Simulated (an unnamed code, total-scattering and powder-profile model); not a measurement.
## Reading a pair distribution function

The sample is crystalline Cu2BiPb2. Simulated PDF in the usual small-box form: Gaussian pair peaks weighted by bi bj/⟨b⟩² (atomic numbers for X-rays), the baseline −4πρ₀r, resolution damping and a Fourier cut at Qmax. Settings: X-ray weights (bi = Z), Uiso Bi 0.0064, Pb 0.0078, Cu 0.0105 Å², Qmax 24 Å⁻¹, Qdamp 0.03 Å⁻¹, Qbroad 0.02 Å⁻¹, δ₂ 0 Å², r up to 20.0 Å.

```
r (Å)  G (Å⁻²)
 0.90    -0.49
 1.10    -0.61
 1.20    -0.65
 1.40    -0.77
 1.50    -0.81
 1.70    -0.93
 1.80    -0.98
 2.00    -1.07
 2.20    -1.04
 2.30    -0.92
 2.50    -0.99
 2.60    -1.03
 2.80     0.21
 3.00    -0.15
 3.10    -0.85
 3.30     1.95
 3.40     4.38
 3.60     4.46
 3.70     1.51
 3.90    -1.96
 4.10    -2.14
 4.20    -1.79
 4.40     0.12
 4.50     0.25
 4.70     0.27
 4.80     0.67
 5.00    -1.46
 5.20     0.35
 5.30     0.69
 5.50    -1.32
 5.60    -1.70
 5.80    -0.88
 6.00     3.44
 6.10     2.10
 6.30     0.52
 6.40    -0.10
 6.60    -0.99
 6.70    -0.87
 6.90    -1.18
 7.10     1.20
 7.20     1.30
 7.40     0.10
 7.50     1.33
 7.70     1.99
 7.90    -0.53
 8.00    -0.72
 8.20    -2.79
 8.30    -3.46
 8.50    -0.03
 8.60     1.93
 8.80     1.10
 9.00     0.47
 9.10     0.58
 9.30    -1.30
 9.40    -1.96
 9.60    -1.72
 9.70    -0.58
 9.90     0.86
10.10     0.92
10.20     3.36
10.40     2.58
10.50     1.81
10.70    -0.07
10.90    -1.87
11.00    -2.23
11.20    -0.97
11.30     1.35
11.50    -0.29
11.60    -2.66
11.80    -3.54
```

Q: Which pairs make the first peaks, at what distances and how many?

| maximum (Å) | G (Å⁻²) | heaviest pairs near it |
| --- | --- | --- |
| 2.88 | 0.5 | Pb–Cu 2.884 Å, 4 per Pb on average |
| 3.51 | 5.5 | Bi–Pb 3.581 Å, 8 per Bi on average; Pb–Pb 3.393 Å, 4 per Pb on average; Bi–Bi 3.393 Å, 4 per Bi on average |

Weights bi bj/⟨b⟩² an atom pair: Bi–Bi 1.85, Bi–Pb 1.83, Bi–Cu 0.65, Pb–Pb 1.81, Pb–Cu 0.64, Cu–Cu 0.23.

Further pairs under 3.3 Å, not among the heaviest above: Cu–Cu 2.399 Å, 4 per Cu.

Some elements scatter nearly alike (Bi and Pb), so their split among the neighbours comes from the model, not from G(r).

Below the shortest distance G follows −4πρ₀r with ρ₀ = 0.0435 Å⁻³, a slope of -0.547 Å⁻³. The cut at Qmax adds ripples of period 2π/Qmax = 0.26 Å.

The structure:

Space group I4/mmm (no. 139), a = 3.3931 Å, c = 19.9596 Å.

```
site  atom    x  y       z
  2a    Bi    0  0       0
  4e    Pb    0  0  0.3668
  4d    Cu  1/2  0     1/4
```

The structure is made up (other elements in a known structure type) and was relaxed with DFT (PBEsol) in that symmetry; it need not be stable.

Cost of the run (unnamed code, cell relaxation, PBEsol, spin-polarised, Cu2BiPb2, 5 atoms, k-mesh 8×8×8, cutoff 420 eV): 8.3 min of wall time on 4 threads of Intel Xeon Platinum 8259CL at 2.50GHz (Skylake/Cascade Lake), shared host.

[Logs are printed without paths, hosts, clocks, repeated set-up lines and the standing remarks that a program may print on its own settings, such as how far it seeks lower states.]

[A formula made up here can match a known compound.]
